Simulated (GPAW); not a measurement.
Computed results, one entry a study.

```
! title: Hf2C(OH)2 MXene monolayer: work function by functional and basis
! method: GPAW, PAW setups; slab in vacuum (and 2 further levels or steps)
! program: GPAW 26.7.0
! settings of one run: mode pw, cutoff 500 eV, PBE, k mesh (12, 12), fermi-dirac smearing, smearing width 0.05 eV, nbands 160, dipole on, probe 4.8 Å, vac 7 Å
! cost: 10 runs, 55 min in all on 1 thread of Intel Xeon Platinum 8259CL at 2.50GHz (Skylake/Cascade Lake), shared host (the runs of this entry)
! notes: The layer’s cell and atoms come from the relaxation; spin-orbit coupling and temperature are left out.
! work function, upper and lower face: 2.383 and 2.369 eV
! dipole along the normal: -8.6e-4 e Å, near the numerical noise
CELL_PARAMETERS angstrom
3.25853 0.00000 0.00000
-1.62927 2.82198 0.00000
0.00000 0.00000 21.12020
ATOMIC_POSITIONS crystal
H 0.33333 0.66667 0.33144
O 0.33333 0.66667 0.37779
Hf 0.66667 0.33333 0.44194
C 0.00000 0.00000 0.50000
Hf 0.33333 0.66667 0.55805
O 0.66667 0.33333 0.62221
H 0.66667 0.33333 0.66856
```

[Logs are printed without paths, hosts, clocks, repeated set-up lines and the standing remarks that a program may print on its own settings, such as how far it seeks lower states.]

[Hosts, paths, dates, database ids (printed as entryN), source tags and the programs' standing remarks are cut or masked in the printed files.]
